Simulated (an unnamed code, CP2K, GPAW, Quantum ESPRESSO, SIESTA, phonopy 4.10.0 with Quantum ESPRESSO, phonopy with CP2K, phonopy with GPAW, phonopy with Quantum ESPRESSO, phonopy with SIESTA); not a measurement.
# TiO2 (P-6m2): zone-centre modes from displaced atoms

Aim: the zone-centre modes of TiO2 (P-6m2) from the forces on displaced atoms, in more than one program.

Program: Quantum ESPRESSO 7.5. Level of theory: DFT LDA, scalar-relativistic, plane waves, JTH PAW pseudopotentials (first level). Results are calculated unless marked as measured.

### 1. The starting structure

The cell holds 3 atoms: 1 Ti and 2 O. Its edges and angles: a = 3.020 Å, b = 3.020 Å, c = 20.000 Å, α = 90.0°, β = 90.0°, γ = 120.0°. Vacuum lies along c.

As a file:

```cif
data_structure
_symmetry_space_group_name_H-M 'P 1'
_symmetry_Int_Tables_number 1
_cell_length_a 3.0200
_cell_length_b 3.0200
_cell_length_c 20.0000
_cell_angle_alpha 90.000
_cell_angle_beta 90.000
_cell_angle_gamma 120.000
_cell_volume 157.97
loop_
_atom_site_label
_atom_site_type_symbol
_atom_site_fract_x
_atom_site_fract_y
_atom_site_fract_z
_atom_site_occupancy
Ti1 Ti 0.33333 0.66667 0.50000 1
O2 O 0.66667 0.33333 0.56125 1
O3 O 0.66667 0.33333 0.43875 1
```

### 2. A probe with smearing

A cheap run with smearing and empty bands tells whether the crystal has a gap, which sets the smearing width and the k meshes later on.

This step: DFT LDA, scalar-relativistic, plane waves, PAW; PAW set soft_1 (unnamed code).

File input.yaml:

```yaml
crystal:
  lattice:
    - [3.02, 0.0, 0.0]
    - [-1.51, 2.6154, 0.0]
    - [0.0, 0.0, 20.0]
  atoms:
    - { symbol: Ti, position: [0.333333, 0.666667, 0.5] }
    - { symbol: O, position: [0.666667, 0.333333, 0.56125] }
    - { symbol: O, position: [0.666667, 0.333333, 0.43875] }
kpoints:
  mp_grid: { grid: [9, 9, 1] }
hamiltonian:
  xc: lda
  pseudopotentials: { kind: paw, paw: { folder: soft_1 }, xc_functional: pbe }
scf:
  occupations: { method: gaussian, width: 0.1 }
output:
  forces: true
  stress: true
  eigenvalues: true
```

The run is started by

```
dft run input.yaml --threads 2 --pin off --max-ram 5120MiB --backend cpu --events-out ev --progress --plain --runs-dir out
```

Numbers of over 12 decimals in the logs are rounded to 6 here.

Log:

```text
Warning: the atoms were moved onto the symmetric positions of the space group found under crystal.symmetry.tolerance 1.0e-5 (fractional; no operation is sought that the atoms, as they stand in a round, miss by more than twice it, and no atom is moved by as much as it), and the run uses the moved positions. Before a round's move an operation carried an atom to 4.03e-6 Å from where it should land, the largest such dist [...]
Engine: dft, aarch64-unknown-linux-gnu
Pseudopotentials: kind: paw
Pseudopotential: Ti, paw, valence charge 12, recommended cutoff 420 eV (normal), soft_1/Ti.paw
Pseudopotential: O, paw, valence charge 6, recommended cutoff 420 eV (normal), soft_1/O.paw
Functional definition: SPW92
  exchange = slater_x
  correlation = pw_c
Crystal: 3 atoms, lattice volume = 157.970 Å³
Basis set: ecut = 420 eV, 3019 PW (Γ)
Bands: 16, of which v1, the nominal top of the filled ones, is band 12 counted from 1 (11 counted from 0)
[...]
E_core_change = 0.519794  (= ΣΔE_core)
  E_smearing   = -0.000000  (= −TS)
  E_closure    = -0.000000  (closes the sum)
  Σ components = -3562.300251   (vs F -3562.300251, Δ=0.00e0)
--- Forces (eV/Å), atoms counted from 1 ---
  atom   1  Ti     0.00000000    -0.00000000     0.00000000
  atom   2  O      0.00000000    -0.00000000    -3.28383299
  atom   3  O      0.00000000    -0.00000000     3.28383299
  max |Σ_I F_I| component: 4.44e-16 eV/Å
--- Stress (GPa, compression-positive) ---
       -7.588449       0.000000       0.000000
       -0.000000      -7.588449       0.000000
        0.000000       0.000000      -8.153789
  P = ⅓ Tr σ = -7.7769 GPa (-77.769 kbar)
--- Band table (eV; the first three rows and the last of 12) ---
  k-point 0: bands = [... 8 lower, -7.7146, -6.6734, -6.6734, -5.7105, -3.0085, -2.1330, -2.1330, -1.9840]
  k-point 1: bands = [... 8 lower, -7.6011, -6.9380, -6.8259, -5.6120, -3.3286, -2.1671, -2.0653, -2.0168]
  k-point 2: bands = [... 8 lower, -7.4571, -7.3120, -7.1696, -5.5906, -3.9192, -2.2364, -2.0279, -1.9082]
  k-point 11: bands = [... 8 lower, -8.1771, -8.0247, -7.0253, -5.9598, -4.3088, -2.9842, -1.5116, -1.4952]
[key lines of the parts left out:]
SCF converged after 10 iterations
Free energy (F): -3562.300251 eV
Fermi energy:    -5.017713 eV
```

The job ended after 3.2 s (2 threads of Arm Neoverse N1, shared host; peak memory 0.32 GiB; 6.1 s of CPU time).

Numbers from this step:

* gap on the k-mesh: 1.075 eV
* area per atom: 2.633 Å²

A gap of 1.1 eV opens on this mesh, so the crystal is taken as an insulator.

### 3. The level's own cell, Quantum ESPRESSO LDA

A level has its own equilibrium cell, which is sought here; levels that aren't relaxed below take the first one's cell. Plane waves with JTH PAW potentials: the basis doesn't move with the atoms and converges with the cutoff.

This step: DFT LDA, scalar-relativistic, plane waves, JTH PAW pseudopotentials (Quantum ESPRESSO 7.5).

File relax.py:

```python
import os
import numpy as np
from ase.io import read, write
from ase.calculators.espresso import Espresso, EspressoProfile
from ase.constraints import FixSymmetry
from ase.optimize import BFGS
from ase.filters import FrechetCellFilter

def calculator(label):
    return Espresso(profile=EspressoProfile(command='mpirun -n 2 pw.x -nk 2', pseudo_dir=os.path.abspath('pseudo')), directory=label,
                    pseudopotentials={'Ti': 'Ti.upf', 'O': 'O.upf'}, kpts=(9, 9, 1),
                    input_data=dict(ecutwfc=68.0, ecutrho=340.0, occupations='smearing', smearing='gaussian', degauss=0.002, conv_thr=1e-10,
                                    mixing_beta=0.7, electron_maxstep=200, tprnfor=True, tstress=True))

atoms = read('POSCAR')
atoms.set_constraint(FixSymmetry(atoms, symprec=1e-3))
atoms.calc = calculator('relax')
opt = BFGS(FrechetCellFilter(atoms, mask=[1, 1, 0, 0, 0, 1]), trajectory='relax.traj')
if not opt.run(fmax=0.002, steps=80):
    raise RuntimeError('relaxation not converged')
print('cell', atoms.cell.cellpar().round(4), 'volume per atom', round(atoms.get_volume() / len(atoms), 4))
```

File POSCAR:

```
Ti O 
 1.0000000000000000
     3.0200000000000000    0.0000000000000000    0.0000000000000000
    -1.5100000000000000    2.6154000000000002    0.0000000000000000
     0.0000000000000000    0.0000000000000000   20.0000000000000000
 Ti  O  
   1   2
Direct
  0.3333330000000000  0.6666670000000000  0.5000000000000000
  0.6666670000000001  0.3333330000000000  0.5612500000000001
  0.6666670000000001  0.3333330000000000  0.4387500000000000
```

The run is started by

```
python relax.py
```

Log:

```text
[clock times left out]
Step          Energy          fmax
BFGS:    0    -3560.038762        3.262558
BFGS:    1    -3560.461058        2.295845
BFGS:    2    -3560.814568        2.534393
BFGS:    3    -3560.938496        0.813995
BFGS:    4    -3560.962232        0.584096
BFGS:    5    -3560.992698        0.173729
BFGS:    6    -3560.993525        0.043194
BFGS:    7    -3560.993586        0.000424
cell [  2.8267   2.8267  20.      90.      90.     120.    ] volume per atom 46.1315
```

Step by step:

| step | energy less that of the first step (eV) | largest force (eV/Å) | volume (Å³) |
| --- | --- | --- | --- |
| 1 | 0.0000 | 3.2626 | 157.97 |
| 2 | -0.4223 | 2.2958 | 154.29 |
| 3 | -0.7758 | 2.5344 | 141.62 |
| 4 | -0.8997 | 0.2062 | 144.63 |
| 5 | -0.9235 | 0.2962 | 142.95 |
| 6 | -0.9539 | 0.1737 | 138.44 |
| 7 | -0.9548 | 0.0432 | 138.38 |
| 8 | -0.9548 | 0.0003 | 138.39 |

| cell as run | before | after | change |
| --- | --- | --- | --- |
| a (Å) | 3.020 | 2.827 | -6.4 % |
| b (Å) | 3.020 | 2.827 | -6.4 % |

The atoms that moved most (Å, along periodic axes as changes of fractional coordinates times the final cell, across vacuum about the mean position):

| atom | dx | dy | dz | length |
| --- | --- | --- | --- | --- |
| O2 | 0.000 | 0.000 | -0.114 | 0.114 |
| O3 | 0.000 | 0.000 | 0.114 | 0.114 |

The relaxed structure:

```
CELL_PARAMETERS angstrom
2.82670 0.00000 0.00000
-1.41335 2.44799 0.00000
0.00000 0.00000 20.00000
ATOMIC_POSITIONS crystal
Ti 0.33333 0.66667 0.50000
O 0.66667 0.33333 0.55555
O 0.66667 0.33333 0.44445
```

Numbers from this step:

```
area per atom : 2.307 Å²
```

The cutoff is raised for this step, since the stress converges more slowly than the forces and a low one would shrink the cell.

### 4. Forces on displaced atoms, Quantum ESPRESSO LDA (own cell)

At the zone centre all cells move alike, so single atoms of the unit cell are moved, by 0.02 Å along the few directions that symmetry leaves unlike. In this tall cell the chosen directions point almost along c, so the in-plane shifts are only some thousandths of an Å and the in-plane and shear modes carry more noise.

File forces.py:

```python
import os
import numpy as np
from ase.io import read, write
from ase.calculators.espresso import Espresso, EspressoProfile
from glob import glob

def calculator(label):
    return Espresso(profile=EspressoProfile(command='mpirun -n 2 pw.x -nk 2', pseudo_dir=os.path.abspath('pseudo')), directory=label,
                    pseudopotentials={'Ti': 'Ti.upf', 'O': 'O.upf'}, kpts=(9, 9, 1),
                    input_data=dict(ecutwfc=50.0, ecutrho=250.0, occupations='smearing', smearing='gaussian', degauss=0.002, conv_thr=1e-10,
                                    mixing_beta=0.7, electron_maxstep=200, tprnfor=True, tstress=False))

forces = []
for name in sorted(glob('POSCAR-*')):
    atoms = read(name, format='vasp')
    atoms.calc = calculator(name.replace('POSCAR', 'disp'))
    forces.append(atoms.get_forces())
    print(name, 'energy', round(atoms.get_potential_energy(), 6), 'eV  largest force', round(float(abs(forces[-1]).max()), 5), 'eV/A', flush=True)
np.save('forces.npy', np.array(forces))
```

File POSCAR:

```
Ti O 
 1.0000000000000000
     2.8266973169689691    0.0000000000000000    0.0000000000000000
    -1.4133486834844842    2.4479916708706839    0.0000000000000000
     0.0000000000000000    0.0000000000000000   20.0000000000000000
 Ti  O  
   1   2
Direct
  0.3333333333333334  0.6666666666666666  0.5000000000000000
  0.6666666666666666  0.3333333333333334  0.5555455000000000
  0.6666666666666666  0.3333333333333334  0.4444545000000000
```

File displace.py:

```python
import phonopy
from phonopy.interface.calculator import read_crystal_structure, write_supercells_with_displacements

cell, info = read_crystal_structure('POSCAR', interface_mode='vasp')
ph = phonopy.Phonopy(cell, supercell_matrix=[1, 1, 1], primitive_matrix='P')
ph.generate_displacements(distance=0.02)
write_supercells_with_displacements('vasp', ph.supercell, ph.supercells_with_displacements)
ph.save('phonopy_disp.yaml')
print(len(ph.supercells_with_displacements), 'displaced supercells of', len(ph.supercell), 'atoms')
```

The run is started by

```
python displace.py
python forces.py
```

Log:

```text
POSCAR-001 energy -3560.937057 eV  largest force 0.55506 eV/A
POSCAR-002 energy -3560.938077 eV  largest force 0.45443 eV/A
POSCAR-003 energy -3560.93797 eV  largest force 0.47095 eV/A
```

The largest force components lie between 0.45 and 0.56 eV/Å. The forces are taken at 50 Ry, well under the cutoff of the relaxation, so they carry a larger basis error.

### 5. Force constants by phonopy, Quantum ESPRESSO LDA (own cell)

Forces over shifts give the constants, symmetry fills in the rest, and the drift of the forces is removed so that the acoustic modes vanish at Γ.

File phonons.py:

```python
import numpy as np
import phonopy

ph = phonopy.load('phonopy_disp.yaml', produce_fc=False, is_nac=False)
f = np.load('forces.npy')
ph.forces = f - f.mean(axis=1, keepdims=True)
ph.produce_force_constants()
ph.symmetrize_force_constants()
ph.run_qpoints([[0, 0, 0]])
print('THz', np.round(ph.qpoints.frequencies[0], 3))
ph.set_irreps([0, 0, 0], degeneracy_tolerance=0.05)
ph.show_irreps()
```

The run is started by

```
python phonons.py
```

Log:

```text
THz [-9.196 -9.196 -0.    -0.     0.    13.355 13.355 18.9   22.354]

-------------------------------
  Irreducible representations
-------------------------------
q-point: [0. 0. 0.]
Point group: -6m2
Point group at q-point: -6m2

Original rotation matrices:

     1         2         3         4         5         6
 --------  --------  --------  --------  --------  --------
  1  0  0  -1  1  0   0 -1  0   1  0  0  -1  1  0   0 -1  0
  0  1  0  -1  0  0   1 -1  0   0  1  0  -1  0  0   1 -1  0
  0  0  1   0  0 -1   0  0  1   0  0 -1   0  0  1   0  0 -1

     7         8         9        10        11        12
 --------  --------  --------  --------  --------  --------
  0 -1  0   1  0  0  -1  1  0   0 -1  0   1  0  0  -1  1  0
 -1  0  0   1 -1  0   0  1  0  -1  0  0   1 -1  0   0  1  0
  0  0 -1   0  0  1   0  0 -1   0  0  1   0  0 -1   0  0  1

Transformation matrix:

 1.000  0.000  0.000
 0.000  1.000  0.000
 0.000  0.000  1.000

Rotation matrices after transformation matrix:

     E        S3        C3        sgh       C3        S3
 --------  --------  --------  --------  --------  --------
  1  0  0  -1  1  0   0 -1  0   1  0  0  -1  1  0   0 -1  0
  0  1  0  -1  0  0   1 -1  0   0  1  0  -1  0  0   1 -1  0
  0  0  1   0  0 -1   0  0  1   0  0 -1   0  0  1   0  0 -1

    C'2       sgv       C'2       sgv       C'2       sgv
 --------  --------  --------  --------  --------  --------
  0 -1  0   1  0  0  -1  1  0   0 -1  0   1  0  0  -1  1  0
 -1  0  0   1 -1  0   0  1  0  -1  0  0   1 -1  0   0  1  0
  0  0 -1   0  0  1   0  0 -1   0  0  1   0  0 -1   0  0  1

Character table:

  1 (  -9.196): E''
    ( 2,   0.0) ( 1,   0.0) ( 1, 180.0) ( 2, 180.0) ( 1, 180.0) ( 1,   0.0)
    ( 0,   0.0) ( 0,   0.0) ( 0,   0.0) ( 0,   0.0) ( 0,   0.0) ( 0,   0.0)

  3 (   0.000): Not found. Try adjusting tolerance value in IRREPS.
    ( 3,   0.0) ( 2, 180.0) ( 0,   0.0) ( 1,   0.0) ( 0,   0.0) ( 2, 180.0)
    ( 1, 180.0) ( 1,   0.0) ( 1, 180.0) ( 1,   0.0) ( 1, 180.0) ( 1,   0.0)

  6 (  13.355): E'
    ( 2,   0.0) ( 1, 180.0) ( 1, 180.0) ( 2,   0.0) ( 1, 180.0) ( 1, 180.0)
    ( 0,   0.0) ( 0,   0.0) ( 0,   0.0) ( 0,   0.0) ( 0,   0.0) ( 0,   0.0)

  8 (  18.900): A2''
    ( 1,   0.0) ( 1, 180.0) ( 1,   0.0) ( 1, 180.0) ( 1,   0.0) ( 1, 180.0)
    ( 1, 180.0) ( 1,   0.0) ( 1, 180.0) ( 1,   0.0) ( 1, 180.0) ( 1,   0.0)

  9 (  22.354): A1'
    ( 1,   0.0) ( 1,   0.0) ( 1,   0.0) ( 1,   0.0) ( 1,   0.0) ( 1,   0.0)
    ( 1,   0.0) ( 1,   0.0) ( 1,   0.0) ( 1,   0.0) ( 1,   0.0) ( 1,   0.0)
```

Worked out from the results:

| Item | Value |
| --- | --- |
| highest optical zone-centre mode (no LO-TO term) | 745.6 cm⁻¹ |
| lowest optical zone-centre mode | -306.7 cm⁻¹ |

No LO-TO term; unit eigenvectors of the mass-weighted matrix. Modes at Γ, with each element's share of the kinetic energy (negative means imaginary):

| mode | frequency (cm⁻¹) | Ti % | O % |
| --- | --- | --- | --- |
| 1 | -306.7 | 0 | 100 |
| 2 | -306.7 | 0 | 100 |
| 3 | 0.0 | 60 | 40 |
| 4 | 0.0 | 60 | 40 |
| 5 | 0.0 | 60 | 40 |
| 6 | 445.5 | 40 | 60 |
| 7 | 445.5 | 40 | 60 |
| 8 | 630.4 | 40 | 60 |
| 9 | 745.6 | 0 | 100 |

Displacements in mode 1 (-306.7 cm⁻¹), the largest set to 1:
```
Ti1  0.00  0.00  0.00
O2   0.27  1.00  0.00
O3  -0.27 -1.00  0.00
```

Displacements in mode 9 (745.6 cm⁻¹), the largest set to 1:
```
Ti1  0.00  0.00  0.00
O2   0.00  0.00  1.00
O3   0.00  0.00 -1.00
```

The lowest optical mode at Γ is imaginary, 307i cm⁻¹.

### 6. Relaxing the cell, GPAW LDA

A level has its own equilibrium cell, which is sought here; levels that aren't relaxed below take the first one's cell. Plane waves don't move with the atoms and converge with the cutoff; the PAW setups add fixed atomic parts.

This step: DFT LDA, scalar-relativistic, plane waves, GPAW PAW setups (GPAW 26.7.0).

File relax.py:

```python
import os
import numpy as np
from ase.io import read, write
from gpaw import GPAW, PW, FermiDirac
from ase.constraints import FixSymmetry
from ase.optimize import BFGS
from ase.filters import FrechetCellFilter

def calculator(label):
    return GPAW(mode=PW(850), xc='LDA', kpts={'size': (9, 9, 1), 'gamma': True}, occupations=FermiDirac(0.01),
                convergence={'forces': 1e-4, 'density': 1e-7}, maxiter=200, txt=label + '.txt')

atoms = read('POSCAR')
atoms.set_constraint(FixSymmetry(atoms, symprec=1e-3))
atoms.calc = calculator('relax')
opt = BFGS(FrechetCellFilter(atoms, mask=[1, 1, 0, 0, 0, 1]), trajectory='relax.traj')
if not opt.run(fmax=0.002, steps=80):
    raise RuntimeError('relaxation not converged')
print('cell', atoms.cell.cellpar().round(4), 'volume per atom', round(atoms.get_volume() / len(atoms), 4))
```

POSCAR is that of step 4.

The run is started by

```
mpirun -n 2 gpaw python relax.py
```

Log:

```text
[clock times left out]
Step          Energy          fmax
BFGS:    0      -26.873924        0.081165
BFGS:    1      -26.874161        0.039239
BFGS:    2      -26.874296        0.014624
BFGS:    3      -26.874312        0.010398
BFGS:    4      -26.874336        0.002588
BFGS:    5      -26.874336        0.000405
cell [  2.8298   2.8298  20.      90.      90.     120.    ] volume per atom 46.2324
cell [  2.8298   2.8298  20.      90.      90.     120.    ] volume per atom 46.2324
```

The steps of the relaxation:

| step | energy less that of the first step (eV) | largest force (eV/Å) | volume (Å³) |
| --- | --- | --- | --- |
| 1 | 0.0000 | 0.0812 | 138.39 |
| 2 | -0.0002 | 0.0392 | 138.47 |
| 3 | -0.0004 | 0.0096 | 138.58 |
| 4 | -0.0004 | 0.0100 | 138.61 |
| 5 | -0.0004 | 0.0026 | 138.70 |
| 6 | -0.0004 | 0.0004 | 138.70 |

| cell as run | before | after | change |
| --- | --- | --- | --- |
| a (Å) | 2.827 | 2.830 | +0.1 % |
| b (Å) | 2.827 | 2.830 | +0.1 % |

Final coordinates:

```cif
data_structure
_symmetry_space_group_name_H-M 'P 1'
_symmetry_Int_Tables_number 1
_cell_length_a 2.8298
_cell_length_b 2.8298
_cell_length_c 20.0000
_cell_angle_alpha 90.000
_cell_angle_beta 90.000
_cell_angle_gamma 120.000
_cell_volume 138.70
loop_
_atom_site_label
_atom_site_type_symbol
_atom_site_fract_x
_atom_site_fract_y
_atom_site_fract_z
_atom_site_occupancy
Ti1 Ti 0.33333 0.66667 0.50000 1
O2 O 0.66667 0.33333 0.55565 1
O3 O 0.66667 0.33333 0.44435 1
```

Numbers from this step:

```
area per atom : 2.312 Å²
```

The cutoff is raised for this step, since the stress converges more slowly than the forces and a low one would shrink the cell.

### 7. Forces on displaced atoms, GPAW LDA (own cell)

In this tall cell the chosen directions point almost along c, so the in-plane shifts are only some thousandths of an Å and the in-plane and shear modes carry more noise.

File forces.py:

```python
import os
import numpy as np
from ase.io import read, write
from gpaw import GPAW, PW, FermiDirac
from glob import glob
from ase.parallel import parprint, world

def calculator(label):
    return GPAW(mode=PW(650), xc='LDA', kpts={'size': (9, 9, 1), 'gamma': True}, occupations=FermiDirac(0.01),
                convergence={'forces': 1e-4, 'density': 1e-7}, maxiter=200, txt=label + '.txt')

forces = []
for name in sorted(glob('POSCAR-*')):
    atoms = read(name, format='vasp')
    atoms.calc = calculator(name.replace('POSCAR', 'disp'))
    forces.append(atoms.get_forces())
    parprint(name, 'energy', round(atoms.get_potential_energy(), 6), 'eV  largest force', round(float(abs(forces[-1]).max()), 5), 'eV/A', flush=True)
if world.rank == 0:
    np.save('forces.npy', np.array(forces))
```

File POSCAR:

```
Ti O 
 1.0000000000000000
     2.8297858557339715    0.0000000000000000    0.0000000000000000
    -1.4148929028669854    2.4506664527692621    0.0000000000000000
     0.0000000000000000    0.0000000000000000   20.0000000000000000
 Ti  O  
   1   2
Direct
  0.3333333333333332  0.6666666666666665  0.5000000000000000
  0.6666666666666666  0.3333333333333333  0.5556457000000000
  0.6666666666666666  0.3333333333333333  0.4443543000000000
```

displace.py is that of step 4.

The run is started by

```
python displace.py
mpirun -n 2 gpaw python forces.py
```

Log:

```text
POSCAR-001 energy -26.775688 eV  largest force 0.55456 eV/A
POSCAR-002 energy -26.777014 eV  largest force 0.4409 eV/A
POSCAR-003 energy -26.776248 eV  largest force 0.48814 eV/A
```

Worked out from the results:

```
net force left over, by displaced cell : 1.00e-5, 0.00448, 0.00199 eV/Å
```

The largest force components lie between 0.44 and 0.55 eV/Å. The forces are taken at 650 eV, well under the cutoff of the relaxation, so they carry a larger basis error.

(Continued in part 2 of 3.)

[Host names and launcher messages were left out of these logs when they were recorded.]

[Logs are printed without paths, hosts, clocks, repeated set-up lines and the standing remarks that a program may print on its own settings, such as how far it seeks lower states.]

[Hosts, paths, dates, database ids (printed as entryN), source tags and the programs' standing remarks are cut or masked in the printed files.]
